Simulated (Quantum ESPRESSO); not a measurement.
# HfPbS3 (invented, perovskite type): deformation potentials from strained cells, part 2 of 3

Wanted: volume and shear deformation potentials of HfPbS3 (invented, perovskite type), with elastic constants from the same runs. The cell was relaxed beforehand at this level; its volume lies 7.5 % under that of the starting entry.

Quantum ESPRESSO 7.5; DFT PBE, scalar-relativistic, plane waves, SG15 norm-conserving pseudopotentials.

So far. Step 6 (Ground state of the strained cell: uniform, -1 %): The run ends at a pressure of 2.60 GPa. Step 8 (Ground state of the strained cell: along z, +1 %): The run ends at a pressure of -0.67 GPa.

## Step 9: Strained cell: along z, +1 %

bands.in

```
&control
  verbosity = 'high'
   calculation = 'bands'
   prefix = 'x'
   outdir = './tmp'
   pseudo_dir = './pseudo'
/
&system
  nbnd = 38
   ibrav = 0
   nat = 5
   ntyp = 3
   ecutwfc = 60.0
   occupations = 'fixed'
/
&electrons
  diago_full_acc = .true.
  diago_thr_init = 1.0d-9
   conv_thr = 1.0d-10
   mixing_beta = 0.7
   electron_maxstep = 100
/
ATOMIC_SPECIES
 Pb    207.2000  Pb.upf
 Hf    178.4900  Hf.upf
 S      32.0600  S.upf
CELL_PARAMETERS angstrom
     4.970055794    0.000000000    0.000000000
     0.000000000    4.970055794    0.000000000
     0.000000000    0.000000000    5.019756352
ATOMIC_POSITIONS crystal
 Pb     0.000000000   0.000000000   0.000000000
 Hf     0.500000000   0.500000000   0.500000000
 S      0.500000000   0.500000000   0.000000000
 S      0.500000000   0.000000000   0.500000000
 S      0.000000000   0.500000000   0.500000000
K_POINTS crystal
 11
   0.000000000  0.000000000  0.500000000 1
   0.000000000  0.500000000  0.000000000 1
   0.500000000  0.000000000  0.000000000 1
   0.000000000  0.000000000  0.000000000 1
  -0.253723779 -0.253723779 -0.252647037 1
  -0.253723779 -0.253723779  0.252647037 1
  -0.253723779 -0.252647037 -0.253723779 1
  -0.253723779  0.252647037 -0.253723779 1
  -0.253723779 -0.252647037  0.253723779 1
  -0.253723779  0.252647037  0.253723779 1
   0.500000000  0.500000000  0.500000000 1
```

Run with:

```console
> OMP_NUM_THREADS=1 mpirun -n 4 pw.x -nk 4 -in bands.in > bands.out
```

Log:

```text
[banner, memory and clock lines left out]
Program PWSCF v.7.5

     Atomic positions and unit cell read from directory:
     ./tmp/x.save/

     Message from routine setup:
     using ibrav=0 with symmetry is DISCOURAGED, use correct ibrav instead

     G-vector sticks info

     bravais-lattice index     =            0
     lattice parameter (alat)  =       9.3920  a.u.
     unit-cell volume          =     836.7616 (a.u.)^3
     number of atoms/cell      =            5
     number of atomic types    =            3
     number of electrons       =        58.00
[...]
k = 0.5000 0.0000 0.0000 (  6512 PWs)   bands (ev):

[...]
11.7888  12.9777  12.9865  12.9896  13.7927  17.3764

          k = 0.0000 0.0000 0.0000 (  6627 PWs)   bands (ev):

[...]
12.8669  12.8886  12.8886  12.9281  12.9877  14.3691

     [... levels at further points cut ...]
          k = 0.5000 0.5000 0.4950 (  6608 PWs)   bands (ev):

[...]
-1.8259  -1.8107  -1.8107   1.4330   3.8069   5.0921   5.1086   5.1086
     5.7324   5.7867   9.5903   9.5903   9.6412  12.0629  12.0698  12.0698
    14.6229  14.6229  14.6489  15.7084  15.7147  15.7147

     XML data file, pseudopotentials, collected wavefunctions
```

The job ended after 14 s (4 MPI ranks of Intel Xeon Platinum 8259CL at 2.50GHz (Skylake/Cascade Lake), shared host; peak memory 0.15 GiB; 57 s of CPU time).

From the highest filled level of the list; bands 1 to 29 are filled. Levels at the listed points:

| k1 | k2 | k3 | band 27 (eV) | band 28 (eV) | band 29 (eV) | band 30 (eV) | band 31 (eV) | band 32 (eV) |
| --- | --- | --- | --- | --- | --- | --- | --- | --- |
| 0 | 0 | 0.5 | -1.44 | -0.7513 | -0.7513 | 0.6912 | 0.8407 | 2.203 |
| 0 | 0.5 | 0 | -1.408 | -0.7872 | -0.7827 | 0.6586 | 0.8557 | 2.135 |
| 0.5 | 0 | 0 | -1.408 | -0.7872 | -0.7827 | 0.6586 | 0.8557 | 2.135 |
| 0 | 0 | 0 | -0.8681 | -0.8506 | -0.8506 | 0.7735 | 0.781 | 0.781 |
| -0.2537 | -0.2537 | -0.2526 | -0.9998 | -0.9896 | -0.6826 | 0.7268 | 2.094 | 2.115 |
| -0.2537 | -0.2537 | 0.2526 | -0.9998 | -0.9896 | -0.6826 | 0.7268 | 2.094 | 2.115 |
| -0.2537 | -0.2526 | -0.2537 | -1.001 | -0.9881 | -0.6828 | 0.7266 | 2.093 | 2.115 |
| -0.2537 | 0.2526 | -0.2537 | -1.001 | -0.9881 | -0.6828 | 0.7266 | 2.093 | 2.115 |
| -0.2537 | -0.2526 | 0.2537 | -1.001 | -0.9881 | -0.6828 | 0.7266 | 2.093 | 2.115 |
| -0.2537 | 0.2526 | 0.2537 | -1.001 | -0.9881 | -0.6828 | 0.7266 | 2.093 | 2.115 |
| 0.5 | 0.5 | 0.5 | -0.0508 | -0.0508 | 0 | 2.422 | 2.429 | 2.429 |

## Step 10: Ground state of the strained cell: along z, -1 %

The same strain reversed: the difference of the two runs gives the linear term.

The cell differs from the one that the last finished run ended in (c 5.020 → 4.920 Å).

scf.in

```
&control
   calculation = 'scf'
   prefix = 'x'
   outdir = './tmp'
   pseudo_dir = './pseudo'
   tprnfor = .true.
   tstress = .true.
/
&system
   ibrav = 0
   nat = 5
   ntyp = 3
   ecutwfc = 60.0
   occupations = 'fixed'
   nbnd = 31
/
&electrons
   conv_thr = 1.0d-10
   mixing_beta = 0.7
   electron_maxstep = 100
/
ATOMIC_SPECIES
 Pb    207.2000  Pb.upf
 Hf    178.4900  Hf.upf
 S      32.0600  S.upf
CELL_PARAMETERS angstrom
     4.970055794    0.000000000    0.000000000
     0.000000000    4.970055794    0.000000000
     0.000000000    0.000000000    4.920355236
ATOMIC_POSITIONS crystal
 Pb     0.000000000   0.000000000   0.000000000
 Hf     0.500000000   0.500000000   0.500000000
 S      0.500000000   0.500000000   0.000000000
 S      0.500000000   0.000000000   0.500000000
 S      0.000000000   0.500000000   0.500000000
K_POINTS automatic
 4 4 4 0 0 0
```

Run with:

```console
> OMP_NUM_THREADS=1 mpirun -n 4 pw.x -nk 4 -in scf.in > scf.out
```

Log:

```text
[banner, memory and clock lines left out]
Program PWSCF v.7.5

     Message from routine setup:
     using ibrav=0 with symmetry is DISCOURAGED, use correct ibrav instead

     G-vector sticks info

     bravais-lattice index     =            0
     lattice parameter (alat)  =       9.3920  a.u.
     unit-cell volume          =     820.1921 (a.u.)^3
     number of atoms/cell      =            5
     number of atomic types    =            3
     number of electrons       =        58.00
[...]
atom    5 type  3   force =     0.00000000    0.00000000    0.00000000

     Total force =     0.000000     Total SCF correction =     0.000000

     Computing stress (Cartesian axis) and pressure

          total   stress  (Ry/bohr**3)                   (kbar)     P=        8.98
   0.00003533   0.00000000   0.00000000            5.20        0.00        0.00
   0.00000000   0.00003533   0.00000000            0.00        5.20        0.00
   0.00000000   0.00000000   0.00011248            0.00        0.00       16.55

     XML data file, charge density, pseudopotentials, collected wavefunctions
[key lines of the parts left out:]
!    total energy              =    -622.02135277 Ry
convergence has been achieved in  13 iterations
```

The job ended after 29 s (4 MPI ranks; peak memory 0.15 GiB).

The run ends at a pressure of 0.90 GPa.

## Step 11: Strained cell: along z, -1 %

Changes to bands.in since step 9:

```diff
@@ -29,3 +29,3 @@
      0.000000000    4.970055794    0.000000000
-     0.000000000    0.000000000    5.019756352
+     0.000000000    0.000000000    4.920355236
 ATOMIC_POSITIONS crystal
```

Run with:

```console
> OMP_NUM_THREADS=1 mpirun -n 4 pw.x -nk 4 -in bands.in > bands.out
```

Log:

```text
[banner, memory and clock lines left out]
Program PWSCF v.7.5

     Atomic positions and unit cell read from directory:
     ./tmp/x.save/

     Message from routine setup:
     using ibrav=0 with symmetry is DISCOURAGED, use correct ibrav instead

     G-vector sticks info

     bravais-lattice index     =            0
     lattice parameter (alat)  =       9.3920  a.u.
     unit-cell volume          =     820.1921 (a.u.)^3
     number of atoms/cell      =            5
     number of atomic types    =            3
     number of electrons       =        58.00
[...]
k = 0.5000 0.0000 0.0000 (  6452 PWs)   bands (ev):

[...]
12.1651  13.2441  13.2569  13.3838  14.2876  17.6298

          k = 0.0000 0.0000 0.0000 (  6435 PWs)   bands (ev):

[...]
13.2523  13.2523  13.2730  13.2899  13.3412  14.8260

     [... levels at further points cut ...]
          k = 0.5000 0.5000 0.5051 (  6424 PWs)   bands (ev):

[...]
-1.5403  -1.5403  -1.5210   1.7339   4.0265   5.2731   5.2731   5.2901
     5.9589   6.0128   9.8708   9.9171   9.9171  12.4103  12.4110  12.4110
    15.0327  15.0607  15.0607  16.0495  16.0495  16.0521

     XML data file, pseudopotentials, collected wavefunctions
```

Elapsed: 14 s, on 4 MPI ranks; peak memory 0.15 GiB; 57 s of CPU time.

From the highest filled level of the list; bands 1 to 29 are filled. Levels at the listed points:

```
     k1       k2       k3  band 27 (eV)  band 28 (eV)  band 29 (eV)  band 30 (eV)  band 31 (eV)  band 32 (eV)
      0        0      0.5        -1.384       -0.7827       -0.7827        0.6646        0.8504         2.177
      0      0.5        0        -1.415       -0.7482       -0.7459        0.7001        0.8344         2.234
    0.5        0        0        -1.415       -0.7482       -0.7459        0.7001        0.8344         2.234
      0        0        0        -0.837        -0.837       -0.8198        0.7626        0.7626        0.7704
-0.2537  -0.2537  -0.2526        -1.008       -0.9914       -0.6867        0.7416         2.136         2.157
-0.2537  -0.2537   0.2526        -1.008       -0.9914       -0.6867        0.7416         2.136         2.157
-0.2537  -0.2526  -0.2537        -1.007       -0.9926       -0.6865        0.7417         2.137         2.156
-0.2537   0.2526  -0.2537        -1.007       -0.9926       -0.6865        0.7417         2.137         2.156
-0.2537  -0.2526   0.2537        -1.007       -0.9926       -0.6865        0.7417         2.137         2.156
-0.2537   0.2526   0.2537        -1.007       -0.9926       -0.6865        0.7417         2.137         2.156
    0.5      0.5      0.5       -0.0463             0             0         2.493         2.494         2.494
```

## Step 12: Ground state of the strained cell: shear along [111], +1 %

A shear along [111] gives the trigonal potential and C44.

The cell differs from the one that the last finished run ended in (c 4.920 → 4.971 Å, α 90.0 → 88.8°, β 90.0 → 88.8°, γ 90.0 → 88.8°).

Changes to scf.in since step 10:

```diff
@@ -26,5 +26,5 @@
 CELL_PARAMETERS angstrom
-     4.970055794    0.000000000    0.000000000
-     0.000000000    4.970055794    0.000000000
-     0.000000000    0.000000000    4.920355236
+     4.970055794    0.049700558    0.049700558
+     0.049700558    4.970055794    0.049700558
+     0.049700558    0.049700558    4.970055794
 ATOMIC_POSITIONS crystal
```

Run with:

```console
> OMP_NUM_THREADS=1 mpirun -n 4 pw.x -nk 4 -in scf.in > scf.out
```

Log:

```text
[banner, memory and clock lines left out]
Program PWSCF v.7.5

     Message from routine setup:
     using ibrav=0 with symmetry is DISCOURAGED, use correct ibrav instead

     G-vector sticks info

     bravais-lattice index     =            0
     lattice parameter (alat)  =       9.3930  a.u.
     unit-cell volume          =     828.2300 (a.u.)^3
     number of atoms/cell      =            5
     number of atomic types    =            3
     number of electrons       =        58.00
[...]
atom    5 type  3   force =     0.00000000   -0.00000000    0.00000000

     Total force =     0.000000     Total SCF correction =     0.000000

     Computing stress (Cartesian axis) and pressure

          total   stress  (Ry/bohr**3)                   (kbar)     P=        0.96
   0.00000656  -0.00003244  -0.00003244            0.96       -4.77       -4.77
  -0.00003244   0.00000656  -0.00003244           -4.77        0.96       -4.77
  -0.00003244  -0.00003244   0.00000656           -4.77       -4.77        0.96

     XML data file, charge density, pseudopotentials, collected wavefunctions
[key lines of the parts left out:]
!    total energy              =    -622.02108938 Ry
convergence has been achieved in  11 iterations
```

It took 21 s on 4 MPI ranks; peak memory 0.15 GiB; 83 s of CPU time.

The run ends at a pressure of 0.10 GPa.

## Step 13: Strained cell: shear along [111], +1 %

Changes to bands.in since step 11:

```diff
@@ -27,5 +27,5 @@
 CELL_PARAMETERS angstrom
-     4.970055794    0.000000000    0.000000000
-     0.000000000    4.970055794    0.000000000
-     0.000000000    0.000000000    4.920355236
+     4.970055794    0.049700558    0.049700558
+     0.049700558    4.970055794    0.049700558
+     0.049700558    0.049700558    4.970055794
 ATOMIC_POSITIONS crystal
```

Run with:

```console
> OMP_NUM_THREADS=1 mpirun -n 4 pw.x -nk 4 -in bands.in > bands.out
```

Log:

```text
[banner, memory and clock lines left out]
Program PWSCF v.7.5

     Atomic positions and unit cell read from directory:
     ./tmp/x.save/

     Message from routine setup:
     using ibrav=0 with symmetry is DISCOURAGED, use correct ibrav instead

     G-vector sticks info

     bravais-lattice index     =            0
     lattice parameter (alat)  =       9.3930  a.u.
     unit-cell volume          =     828.2300 (a.u.)^3
     number of atoms/cell      =            5
     number of atomic types    =            3
     number of electrons       =        58.00
[...]
k = 0.5001-0.0050-0.0050 (  6518 PWs)   bands (ev):

[...]
12.0802  13.1104  13.1200  13.1985  14.0312  17.4815

          k = 0.0000 0.0000 0.0000 (  6523 PWs)   bands (ev):

[...]
12.8924  13.1406  13.1406  13.1702  13.1702  14.5912

     [... levels at further points cut ...]
          k = 0.4902 0.4902 0.4902 (  6488 PWs)   bands (ev):

[...]
-1.7325  -1.6445  -1.6445   1.5906   3.9172   5.1913   5.1929   5.1929
     5.8757   5.8757   9.7381   9.7751   9.7751  12.1420  12.3005  12.3005
    14.8284  14.8284  14.8544  15.8064  15.8064  16.0481

     XML data file, pseudopotentials, collected wavefunctions
```

Elapsed: 15 s, on 4 MPI ranks; peak memory 0.15 GiB.

From the highest filled level of the list; bands 1 to 29 are filled. Levels at the listed points:

```
     k1       k2       k3  band 27 (eV)  band 28 (eV)  band 29 (eV)  band 30 (eV)  band 31 (eV)  band 32 (eV)
      0        0      0.5        -1.404       -0.8591       -0.6574        0.6376        0.8949         2.104
      0      0.5        0        -1.404       -0.8591       -0.6574        0.6376        0.8949         2.104
    0.5        0        0        -1.404       -0.8591       -0.6574        0.6376        0.8949         2.104
      0        0        0        -0.924       -0.7662       -0.7662        0.7707        0.7707        0.7919
-0.2537  -0.2537  -0.2526       -0.9062       -0.9046       -0.6363        0.7919         2.197         2.199
-0.2537  -0.2537   0.2526        -1.041        -1.012       -0.6645        0.7239         2.071         2.147
-0.2537  -0.2526  -0.2537       -0.9062       -0.9046       -0.6363        0.7919         2.197         2.199
-0.2537   0.2526  -0.2537        -1.041        -1.012       -0.6645        0.7239         2.071         2.147
-0.2537  -0.2526   0.2537        -1.042        -1.009       -0.6654        0.7241         2.071         2.148
-0.2537   0.2526   0.2537        -1.042        -1.009       -0.6654        0.7241         2.071         2.148
    0.5      0.5      0.5        -0.037             0             0         2.367         2.525         2.525
```

## Step 14: Ground state of the strained cell: shear along [111], -1 %

The same strain reversed: the difference of the two runs gives the linear term.

The cell differs from the one that the last finished run ended in (α 88.8 → 91.1°, β 88.8 → 91.1°, γ 88.8 → 91.1°).

Changes to scf.in since step 12:

```diff
@@ -26,5 +26,5 @@
 CELL_PARAMETERS angstrom
-     4.970055794    0.049700558    0.049700558
-     0.049700558    4.970055794    0.049700558
-     0.049700558    0.049700558    4.970055794
+     4.970055794   -0.049700558   -0.049700558
+    -0.049700558    4.970055794   -0.049700558
+    -0.049700558   -0.049700558    4.970055794
 ATOMIC_POSITIONS crystal
```

Run with:

```console
> OMP_NUM_THREADS=1 mpirun -n 4 pw.x -nk 4 -in scf.in > scf.out
```

Log:

```text
[banner, memory and clock lines left out]
Program PWSCF v.7.5

     Message from routine setup:
     using ibrav=0 with symmetry is DISCOURAGED, use correct ibrav instead

     G-vector sticks info

     bravais-lattice index     =            0
     lattice parameter (alat)  =       9.3930  a.u.
     unit-cell volume          =     828.2267 (a.u.)^3
     number of atoms/cell      =            5
     number of atomic types    =            3
     number of electrons       =        58.00
[...]
atom    5 type  3   force =     0.00000000    0.00000000    0.00000000

     Total force =     0.000000     Total SCF correction =     0.000000

     Computing stress (Cartesian axis) and pressure

          total   stress  (Ry/bohr**3)                   (kbar)     P=        0.97
   0.00000663   0.00003187   0.00003187            0.97        4.69        4.69
   0.00003187   0.00000663   0.00003187            4.69        0.97        4.69
   0.00003187   0.00003187   0.00000663            4.69        4.69        0.97

     XML data file, charge density, pseudopotentials, collected wavefunctions
[key lines of the parts left out:]
!    total energy              =    -622.02108935 Ry
convergence has been achieved in  12 iterations
```

Wall time 22 s (4 MPI ranks); peak memory 0.15 GiB.

The run ends at a pressure of 0.10 GPa.

## Step 15: Strained cell: shear along [111], -1 %

Changes to bands.in since step 13:

```diff
@@ -27,5 +27,5 @@
 CELL_PARAMETERS angstrom
-     4.970055794    0.049700558    0.049700558
-     0.049700558    4.970055794    0.049700558
-     0.049700558    0.049700558    4.970055794
+     4.970055794   -0.049700558   -0.049700558
+    -0.049700558    4.970055794   -0.049700558
+    -0.049700558   -0.049700558    4.970055794
 ATOMIC_POSITIONS crystal
```

Run with:

```console
> OMP_NUM_THREADS=1 mpirun -n 4 pw.x -nk 4 -in bands.in > bands.out
```

Log:

```text
[banner, memory and clock lines left out]
Program PWSCF v.7.5

     Atomic positions and unit cell read from directory:
     ./tmp/x.save/

     Message from routine setup:
     using ibrav=0 with symmetry is DISCOURAGED, use correct ibrav instead

     G-vector sticks info

     bravais-lattice index     =            0
     lattice parameter (alat)  =       9.3930  a.u.
     unit-cell volume          =     828.2267 (a.u.)^3
     number of atoms/cell      =            5
     number of atomic types    =            3
     number of electrons       =        58.00
[...]
k = 0.5002 0.0051 0.0051 (  6506 PWs)   bands (ev):

[...]
12.0936  13.1144  13.1158  13.1975  14.0315  17.4832

          k = 0.0000 0.0000 0.0000 (  6517 PWs)   bands (ev):

[...]
12.9921  12.9921  13.1406  13.1406  13.2484  14.5909

     [... levels at further points cut ...]
          k = 0.5103 0.5103 0.5103 (  6500 PWs)   bands (ev):

[...]
-1.7018  -1.7018  -1.6183   1.5907   3.9171   5.1903   5.1903   5.1971
     5.8754   5.8754   9.7498   9.7498   9.7882  12.1927  12.1927  12.3589
    14.7985  14.8559  14.8559  15.7231  15.9694  15.9694

     XML data file, pseudopotentials, collected wavefunctions
```

Elapsed: 14 s, on 4 MPI ranks; peak memory 0.15 GiB.

From the highest filled level of the list; bands 1 to 29 are filled. Levels at the listed points:

```csv
k1,k2,k3,band 27 (eV),band 28 (eV),band 29 (eV),band 30 (eV),band 31 (eV),band 32 (eV)
0,0,0.5,-1.417,-0.872,-0.6711,0.6232,0.8831,2.079
0,0.5,0,-1.417,-0.872,-0.6711,0.6232,0.8831,2.079
0.5,0,0,-1.417,-0.872,-0.6711,0.6232,0.8831,2.079
0,0,0,-0.8515,-0.8515,-0.762,0.7531,0.7706,0.7706
-0.2537,-0.2537,-0.2526,-1.081,-1.08,-0.7311,0.6721,2.043,2.044
-0.2537,-0.2537,0.2526,-1.024,-0.9425,-0.6537,0.7466,2.107,2.182
-0.2537,-0.2526,-0.2537,-1.081,-1.08,-0.7311,0.6721,2.043,2.044
-0.2537,0.2526,-0.2537,-1.024,-0.9425,-0.6537,0.7466,2.107,2.182
-0.2537,-0.2526,0.2537,-1.024,-0.9438,-0.6527,0.7464,2.108,2.18
-0.2537,0.2526,0.2537,-1.024,-0.9438,-0.6527,0.7464,2.108,2.18
0.5,0.5,0.5,-0.0384,-0.0384,0,2.405,2.405,2.571
```

(Continued in part 3 of 3.)

[Launcher and loader lines and one remark on files are left out of these logs.]

[Logs are printed without paths, hosts, clocks, repeated set-up lines and the standing remarks that a program may print on its own settings, such as how far it seeks lower states.]

[Hosts, paths, dates, database ids (printed as entryN), source tags and the programs' standing remarks are cut or masked in the printed files.]
